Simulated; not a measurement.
# Quasiparticle gap of WSSe/WSSe/WSSe (multilayer of trigonal-prismatic sheets)

Wanted: the gap of WSSe/WSSe/WSSe (multilayer of trigonal-prismatic sheets) with a many-body correction, and the time that it takes.

Program: an electronic-structure code. Level of theory: LDA, then G0W0 on it, plane waves, PAW. Results are calculated unless marked as measured.

Report form: the programs' logs are mostly left out.

In doubt: masses and optical values from hybrid runs of this build are listed as unsure (in some of the runs), which bears on the screening that GW takes from such a start.

## 1. The starting structure

The cell holds 9 atoms: 3 W, 3 S and 3 Se. Cell: a = 3.252 Å, b = 3.252 Å, c = 58.800 Å, α = 90.0°, β = 90.0°, γ = 120.0°. Regions: layer 1 (WSSe), 3 atoms (1 W, 1 S and 1 Se); layer 2 (WSSe), 3 atoms (1 W, 1 S and 1 Se); layer 3 (WSSe), 3 atoms (1 W, 1 S and 1 Se). Vacuum lies along c.

The start is a generated structure, not a measured one. Spin-orbit coupling is left out unless a step names it. The Coulomb interaction is cut off across the vacuum.

The logs state that the PAW files were generated under PBE.

## 2. Relaxation

The structure is relaxed first.

This step: DFT, LDA, plane waves, PAW; PAW set soft_1.

Input file input.yaml:

```yaml
crystal:
  lattice:
    - [3.2525, 0.0, 0.0]
    - [-1.62625, 2.8167476258, 0.0]
    - [0.0, 0.0, 58.8]
  atoms:
    - { symbol: W, position: [0.3333333333, 0.6666666667, 0.3930272109] }
    - { symbol: S, position: [0.6666666667, 0.3333333333, 0.4205782313] }
    - { symbol: Se, position: [0.6666666667, 0.3333333333, 0.3654761905] }
    - { symbol: W, position: [0.6666666667, 0.3333333333, 0.5] }
    - { symbol: S, position: [0.3333333333, 0.6666666667, 0.5275510204] }
    - { symbol: Se, position: [0.3333333333, 0.6666666667, 0.4724489796] }
    - { symbol: W, position: [0.3333333333, 0.6666666667, 0.6069727891] }
    - { symbol: S, position: [0.6666666667, 0.3333333333, 0.6345238095] }
    - { symbol: Se, position: [0.6666666667, 0.3333333333, 0.5794217687] }
  periodic: [true, true, false]
kpoints:
  mp_grid: { grid: [9, 9, 1] }
hamiltonian:
  xc: lda
  pseudopotentials: { kind: paw, paw: { folder: soft_1 }, xc_functional: pbe }
scf:
  occupations: { method: fermi_dirac, width: 0.02 }
relax:
  f_tol: 0.01
  max_steps: 100
  cell: {}
```

Run with:

```
dft run input.yaml --threads 3 --pin off --max-ram 92160MiB --backend cuda --events-out ev --progress --plain --runs-dir out --devices 1 --max-vram 13GiB
```

It took 29 s on 1 × NVIDIA H100 80GB HBM3 (shared by 6 runs) with 3 threads of AMD EPYC 7R13 (Zen 3), shared host; peak memory 1.1 GiB; 49 s of CPU time.

Relaxation path:

| step | energy less that of the first step (eV) | largest force component (eV/Å) | volume (Å³) |
| --- | --- | --- | --- |
| 1 | 0.0000 | 2.5111 | 538.69 |
| 2 | -0.2762 | 1.5048 | 497.50 |
| 3 | -0.4786 | 0.0904 | 522.85 |
| 4 | -0.4891 | 0.1067 | 516.77 |
| 5 | -0.4897 | 0.0042 | 517.09 |
| 6 | -0.4896 | 0.0122 | 517.19 |
| 7 | -0.4897 | 0.0008 | 517.14 |
| 8* | -0.4878 | 0.0005 | 517.14 |

Relaxation steps marked * repeat the geometry before them on a plane-wave basis chosen anew for their cell, so energy and pressure can jump there. Relaxation step 6 was tried and not accepted.

The run keeps the 6 symmetry operations that it works with, so distortions that break them were not tested.

| cell as run | before | after | change |
| --- | --- | --- | --- |
| a (Å) | 3.252 | 3.187 | -2.0 % |
| b (Å) | 3.252 | 3.187 | -2.0 % |

The atoms that moved most (Å, along periodic axes as changes of fractional coordinates times the final cell, across vacuum about the mean position):

| atom | dx | dy | dz | length |
| --- | --- | --- | --- | --- |
| W1 | 0.000 | 0.000 | 0.109 | 0.109 |
| S8 | 0.000 | 0.000 | -0.088 | 0.088 |
| Se9 | 0.000 | 0.000 | -0.076 | 0.076 |
| W4 | 0.000 | 0.000 | 0.057 | 0.057 |
| S5 | 0.000 | 0.000 | -0.033 | 0.033 |
| Se3 | 0.000 | 0.000 | 0.031 | 0.031 |
| Se6 | 0.000 | 0.000 | -0.023 | 0.023 |
| S2 | 0.000 | 0.000 | 0.018 | 0.018 |

The program's warnings for this run: band table not solved further.

## 3. Bands along the symmetry lines

Levels along a band path and on the mesh show where this functional puts the band edges.

The cell differs from the one that the last finished run ended in (c 58.800 → 54.600 Å).

Input file input.yaml:

```yaml
crystal:
  lattice:
    - [3.1867613034, 0.0, 0.0]
    - [-1.5933806517, 2.7598162445, 0.0]
    - [0.0, 0.0, 54.6]
  atoms:
    - { symbol: W, position: [0.3333333333, 0.6666666667, 0.3873155061] }
    - { symbol: S, position: [0.6666666667, 0.3333333333, 0.415326609] }
    - { symbol: Se, position: [0.6666666667, 0.3333333333, 0.3562229381] }
    - { symbol: W, position: [0.6666666667, 0.3333333333, 0.5015781352] }
    - { symbol: S, position: [0.3333333333, 0.6666666667, 0.5295834703] }
    - { symbol: Se, position: [0.3333333333, 0.6666666667, 0.4704310147] }
    - { symbol: W, position: [0.3333333333, 0.6666666667, 0.6158240096] }
    - { symbol: S, position: [0.6666666667, 0.3333333333, 0.6437770619] }
    - { symbol: Se, position: [0.6666666667, 0.3333333333, 0.5846717375] }
  periodic: [true, true, false]
kpoints:
  mp_grid: { grid: [9, 9, 1] }
  band_path:
    path:
      - [0, 0, 0]
      - [0.5, 0, 0]
      - [0.3333333333333, 0.3333333333333, 0]
      - [0, 0, 0]
    npoints: 10
hamiltonian:
  xc: lda
  pseudopotentials: { kind: paw, paw: { folder: soft_1 }, xc_functional: pbe }
scf:
  occupations: { method: fermi_dirac, width: 0.02 }
  n_extra_bands: 7
output:
  eigenvalues: true
  forces: true
  stress: true
  write_density: true
  write_potential: true
  elf: true
  volumetric_format: npy
```

Wall time 11 s (1 × NVIDIA H100 80GB HBM3 (shared by 6 runs) with 3 threads); peak memory 1.2 GiB.

This step gave:

| Property | Result |
| --- | --- |
| filled bands | 54 |
| gap | 0.4265 eV |
| valence top at | Γ |
| conduction bottom at | k = (0.167, 0.167, 0.000) |
| least direct gap | 0.6831 eV |
| cell height | 54.6 Å |
| thickness between outer atoms | 15.70 Å |
| ionisation potential (top face) | 5.900 eV |
| electron affinity (top face) | 5.474 eV |

Over mesh and path the gap is 0.427 eV, from k = Γ to k = (0.167, 0.167, 0.000). The least direct gap found is 0.683 eV, at k = (0.333, 0.333, 0.000). The program's warnings for this run: xc potential rough in thin density.

The electronic bands at the labelled points (eV, zero at the top of the highest nominally filled band):

| point | band 51 | band 52 | band 53 | band 54 | band 55 | band 56 | band 57 | band 58 |
| --- | --- | --- | --- | --- | --- | --- | --- | --- |
| Γ | -1.34 | -1.10 | -0.58 | 0.00 | 1.74 | 1.74 | 2.04 | 2.04 |
| halfway | -1.84 | -1.68 | -1.51 | -0.98 | 0.73 | 1.30 | 1.40 | 1.89 |
| M | -1.69 | -1.64 | -1.04 | -1.01 | 1.51 | 1.76 | 2.11 | 2.38 |
| halfway | -2.28 | -1.71 | -1.11 | -0.48 | 1.18 | 1.76 | 2.09 | 2.19 |
| K | -2.45 | -1.36 | -0.77 | -0.14 | 0.54 | 1.14 | 1.54 | 1.75 |
| halfway | -2.05 | -1.51 | -1.45 | -0.83 | 0.43 | 1.06 | 1.37 | 1.62 |
| Γ | -1.34 | -1.10 | -0.58 | 0.00 | 1.74 | 1.74 | 2.04 | 2.04 |

ELF in the ca plane at fractional y = 0.333, with atoms of S and Se and W within 0.2 Å of it. It is the smooth field of the valence electrons, not physical close to the nuclei.

Values, 5 rows by 16 columns, each cell a mean:
```
0.00 0.00 0.01 0.21 0.74 0.71 0.62 0.27 0.70 0.79 0.23 0.30 0.37 0.53 0.37 0.35
0.00 0.00 0.02 0.36 0.85 0.42 0.52 0.31 0.40 0.63 0.37 0.10 0.30 0.46 0.46 0.14
0.00 0.00 0.01 0.21 0.74 0.70 0.61 0.27 0.68 0.78 0.24 0.31 0.38 0.53 0.38 0.35
0.00 0.00 0.00 0.03 0.21 0.42 0.33 0.28 0.36 0.33 0.17 0.66 0.60 0.29 0.51 0.70
0.00 0.00 0.00 0.02 0.19 0.41 0.31 0.27 0.34 0.31 0.16 0.68 0.61 0.29 0.52 0.71
```
Columns run along c (16.0 Å, from fractional 0.25 to 0.55 of the cell), rows up along a (3.2 Å). Atoms in or near the plane, at fractional coordinates: S at (0.42, 0.67), Se at (0.36, 0.67), W at (0.50, 0.67).

Valence density in the ca plane at fractional y = 0.333, with atoms of S and Se and W within 0.2 Å of it. It is the smooth field of the valence electrons, not physical close to the nuclei.

Values in e/Å³, 5 rows by 16 columns, each cell a mean:
```
 0  0  0  0  0  0  1  3  0  0  1  0  0  0  1  3
 0  0  0  0  0  0  2 21  1  1  1  1  0  0  2  5
 0  0  0  0  0  0  1  3  0  0  1  0  0  0  1  3
 0  0  0  0  0  0  0  0  0  1  0  0  0  0  0  0
 0  0  0  0  0  0  0  0  0  1  0  0  0  0  0  0
```
Columns run along c (16.0 Å, from fractional 0.23 to 0.52 of the cell), rows up along a (3.2 Å). Atoms in or near the plane, at fractional coordinates: S at (0.42, 0.67), Se at (0.36, 0.67), W at (0.50, 0.67).

## 4. The quasiparticle correction

G0W0 replaces the xc potential by a self-energy built once from the orbitals of the start. Levels are corrected in the window of bands that the input names, at points of the mesh.

This step: G0W0 on LDA, plane waves, PAW; PAW set soft_1.

input.yaml, the sections that differ from step 3:

```yaml
kpoints:
  mp_grid: { grid: [9, 9, 1] }
scf:
  occupations: { method: fixed }
  convergence: { dr2_threshold: 1.0e-10 }
gw:
  n_empty_bands: 638
  ecut_chi: 70.0
  qp_bands: [v3, c3]
  qp_kpoints: band_edges
  screening: { model: contour_deformation }
# crystal, hamiltonian: as in step 3
# output: removed
```

Elapsed: 2.9 min, on 1 × NVIDIA H100 80GB HBM3 (shared by 6 runs) with 3 threads; peak memory 3.7 GiB; 4.9 min of CPU time.

This step gave:

- bands summed: 692
- plane waves in the screening matrix: 627
- q-points in the mesh: 81
- G0W0 gap over the corrected points: 1.036 eV
- k of the valence top: 0, 0, 0
- k of the conduction bottom: 0.1111, 0.2222, 0
- starting gap on the mesh: 0.5160 eV
- Z at the valence top: 0.7518
- Z at the conduction bottom: 0.7596
- least direct G0W0 gap over the corrected points: 1.293 eV

Over 11 of 12 irreducible mesh points the G0W0 gap is 1.036 eV, from k = Γ to k = (0.111, 0.222, 0.000). The LDA gap of this run on the mesh is 0.516 eV. The two states that bound the G0W0 gap lie that far apart at the start, so the correction of the gap is 1.036 − 0.516 = +0.520 eV. The program's warnings for this run: eigensolver not converged; metallic iterate.

Labels follow the order of the start: v1 is the top filled band, c1 the lowest empty one; levels that stay degenerate share a row, the window can cut a multiplet, doubted levels are not marked in this list, bands outside the window were not corrected, and the list may be a part of the corrected levels. Levels before and after the correction, in eV, zero at the valence-band top of each column:

|  | conduction bottom | valence top |
| --- | --- | --- |
| Kohn-Sham | 0.52 | 0.00 |
| G0W0 | 1.04 | 0.00 |

|  | level | occupation | energy (eV) |
| --- | --- | --- | --- |
| Kohn-Sham | Γ v3 | 2 | -1.102 |
| Kohn-Sham | Γ v2 | 2 | -0.580 |
| Kohn-Sham | Γ v1 | 2 | 0.000 |
| Kohn-Sham | Γ c1-c2 | 0 | 1.737 |
| Kohn-Sham | Γ c3 | 0 | 2.040 |
| Kohn-Sham | (0.111 0.222 0) v3 | 2 | -1.650 |
| Kohn-Sham | (0.111 0.222 0) v2 | 2 | -1.482 |
| Kohn-Sham | (0.111 0.222 0) v1 | 2 | -0.888 |
| Kohn-Sham | (0.111 0.222 0) c1 | 0 | 0.516 |
| Kohn-Sham | (0.111 0.222 0) c2 | 0 | 1.156 |
| Kohn-Sham | (0.111 0.222 0) c3 | 0 | 1.365 |
| G0W0 | Γ v3 | 2 | -1.241 |
| G0W0 | Γ v2 | 2 | -0.631 |
| G0W0 | Γ v1 | 2 | 0.000 |
| G0W0 | Γ c1-c2 | 0 | 2.345 |
| G0W0 | Γ c3 | 0 | 2.620 |
| G0W0 | (0.111 0.222 0) v3 | 2 | -1.870 |
| G0W0 | (0.111 0.222 0) v2 | 2 | -1.576 |
| G0W0 | (0.111 0.222 0) v1 | 2 | -0.970 |
| G0W0 | (0.111 0.222 0) c1 | 0 | 1.036 |
| G0W0 | (0.111 0.222 0) c2 | 0 | 1.707 |
| G0W0 | (0.111 0.222 0) c3 | 0 | 1.990 |

The parts of the quasiparticle energy for the two states that bound the G0W0 gap, in eV on the run's own scale (QP = start + Σx + Σc − Vxc, with Σc at the quasiparticle energy):

| edge | k | band | start | Σx | Σc | Vxc | Z | QP |
| --- | --- | --- | --- | --- | --- | --- | --- | --- |
| valence top | Γ | 54 | −4.942 | −18.980 | 0.713 | −18.456 | 0.752 | −4.753 |
| conduction bottom | (0.111, 0.222, 0.000) | 55 | −4.426 | −13.313 | −3.537 | −17.560 | 0.760 | −3.717 |

## 5. Spin-orbit coupling

This run has two-component orbitals with spin-orbit coupling.

This step: DFT, LDA with spin-orbit coupling, plane waves, PAW; PAW set soft_1.

input.yaml: that of step 4 with these lines changed.

```diff
@@ -18,13 +18,25 @@
   mp_grid: { grid: [9, 9, 1] }
+  band_path:
+    path:
+      - [0.0, 0.0, 0.0]
+      - [0.5, 0.0, 0.0]
+      - [0.3333333333, 0.3333333333, 0.0]
+      - [0.1666666667, 0.1666666667, 0.0]
+    npoints: 1
 hamiltonian:
   xc: lda
-  pseudopotentials: { kind: paw, paw: { folder: soft_1 }, xc_functional: pbe }
+  pseudopotentials: { kind: paw_fr, paw: { folder: soft_1 }, xc_functional: pbe }
 scf:
-  occupations: { method: fixed }
-  convergence: { dr2_threshold: 1.0e-10 }
-gw:
-  n_empty_bands: 638
-  ecut_chi: 70.0
-  qp_bands: [v3, c3]
-  qp_kpoints: band_edges
-  screening: { model: contour_deformation }
+  occupations: { method: fermi_dirac, width: 0.02 }
+  n_extra_bands: 14
+magnetization:
+  noncollinear: true
+  spin_orbit: true
+output:
+  eigenvalues: true
+  forces: true
+  stress: true
+  write_density: true
+  write_potential: true
+  elf: true
+  volumetric_format: npy
```

Elapsed: 18 s, on 1 × NVIDIA H100 80GB HBM3 (shared by 6 runs) with 3 threads; peak memory 1.7 GiB.

This step gave:

| Property | Result |
| --- | --- |
| gap | 0.2661 eV |
| valence top at | K |
| conduction bottom at | k = (0.167, 0.167, 0.000) |
| least direct gap | 0.4172 eV |
| cell height | 54.6 Å |
| thickness between outer atoms | 15.70 Å |
| ionisation potential (top face) | 5.825 eV |
| electron affinity (top face) | 5.559 eV |

Over mesh and listed points the gap is 0.266 eV, from k = (0.333, 0.333, 0.000) to k = (0.167, 0.167, 0.000). The least direct gap found is 0.417 eV, at k = (0.333, 0.333, 0.000). LDA+SOC against LDA: 0.266 − 0.427 = −0.161 eV. Mesh, set of files and cutoff are the same, but the valence top lies at another k point, so this need not be the shift of one pair of states. The spin-orbit run sees mesh and listed points alone, so its gap is an upper bound: the coupling can move an edge off these points, the more so as this crystal has no centre of inversion, and the change over the zone, its sign included where it is small, is not known. The program's warnings for this run: xc potential rough in thin density.

## 6. Side by side

Each gap is the least one over the points named; times are wall times on shared hosts, not benchmarks. A G0W0 time includes the run's own self-consistent start. Runs with listed points see these and the mesh alone, so an edge that moves elsewhere is missed. Rows marked * are further runs, not shown as steps, whose inputs differ from the G0W0 step on the same start in the columns given; solver thresholds can differ too.

| level | mesh | files, cutoff | bands summed, screening | points | gap (eV) | valence top | conduction bottom | least direct gap (eV) | time |
| --- | --- | --- | --- | --- | --- | --- | --- | --- | --- |
| LDA | 9×9×1 | soft_1 PAW, 420 eV | - | mesh and path | 0.427 | Γ | (0.167, 0.167, 0.000) | 0.683 | 11 s |
| LDA+SOC | 9×9×1 | soft_1 PAW, 420 eV | - | mesh and listed points | 0.266 | (0.333, 0.333, 0.000) | (0.167, 0.167, 0.000) | 0.417 | 18 s |
| G0W0@LDA* | 9×9×1 | soft_1 PAW, 420 eV | 309, 38 eV | 11 of 12 irreducible mesh points | 0.987 | Γ | (0.111, 0.222, 0.000) | 1.311 | 79 s |
| G0W0@LDA | 9×9×1 | soft_1 PAW, 420 eV | 692, 70 eV | 11 of 12 irreducible mesh points | 1.036 | Γ | (0.111, 0.222, 0.000) | 1.293 | 2.9 min |

## 7. Summary of results

- LDA gap over mesh and path: 0.427 eV, from k = Γ to k = (0.167, 0.167, 0.000)
- G0W0@LDA gap over 11 of 12 irreducible mesh points: 1.036 eV, from k = Γ to k = (0.111, 0.222, 0.000)
- LDA+SOC gap over mesh and listed points: 0.266 eV
- GW settings: 9×9×1 mesh, 638 empty bands, screening to 70 eV, PAW set soft_1 files
- known limits: finite bands, screening cutoff and k mesh; no spin-orbit coupling in G0W0; screening cutoff under 40 eV in some runs

Over 11 of 12 irreducible mesh points the G0W0 gap is 1.036 eV, from k = Γ to k = (0.111, 0.222, 0.000). The LDA gap of this run on the mesh is 0.516 eV. The two states that bound the G0W0 gap lie that far apart at the start, so the correction of the gap is 1.036 − 0.516 = +0.520 eV. The valence state moves by −4.753 − (−4.942) = +0.189 eV and the conduction state by −3.717 − (−4.426) = +0.709 eV, on the run's own scale; with 309 bands the edge states move by +0.531 and +1.002 eV, so the split between the edges depends on the bands and cutoff. Over mesh and path, LDA puts the conduction bottom at k = (0.167, 0.167, 0.000), where no G0W0 correction was computed. The G0W0 gap over the whole zone is therefore not known from this run; at its settings it can only be equal to or under the 1.036 eV found, and no correction is carried over from another point. For the start itself the gap is 0.427 eV over mesh and path and 0.516 eV on the mesh of the G0W0 run. From 309 bands and 38 eV to 692 bands and 70 eV the gap moves by 1.036 − 0.987 = +0.049 eV; bands and screening cutoff rise together, so their parts are not told apart. Two runs can't test a law of convergence, so the limit is not known. G0W0 on other starts in this series, not shown as steps and not all at these settings: 1.123 eV on HSE06 (9×9×1, soft_1 PAW, 350 bands, 42 eV). LDA+SOC against LDA: 0.266 − 0.427 = −0.161 eV. Mesh, set of files and cutoff are the same, but the valence top lies at another k point, so this need not be the shift of one pair of states. The spin-orbit run sees mesh and listed points alone, so its gap is an upper bound: the coupling can move an edge off these points, the more so as this crystal has no centre of inversion, and the change over the zone, its sign included where it is small, is not known. What spin-orbit coupling does to the G0W0 levels was not computed, so no sum with the G0W0 gap is formed. For the G0W0 step: the program's warnings for this run: eigensolver not converged; metallic iterate. For the further run with 309 bands on the 9×9×1 mesh, the program warns: metallic iterate. The G0W0 runs are scalar-relativistic. No pair of G0W0 runs that differ in the mesh alone is shown (9×9×1 is a supercell whose nearest images lie 29 Å apart), so the error from the mesh is not known here. G0W0 is shown with one set of atomic data (soft_1 PAW), so the error from the files is not known here. A screening cutoff under 40 eV is crude: G0W0@LDA with 309 bands at 38 eV.

[Paths, hosts, dates, memory and timing lines, banners, echoed tables and standing remarks are left out of the program output.]

[Logs are printed without paths, hosts, clocks, repeated set-up lines and the standing remarks that a program may print on its own settings, such as how far it seeks lower states.]

[Runs of the session that timed out or met a known fault of the program may be left out.]

[Cells called generated may have been cut or substituted from an entry of the Crystallography Open Database or the Materials Project.]

[Hosts, paths, dates, database ids (printed as entryN), source tags and the programs' standing remarks are cut or masked in the printed files.]
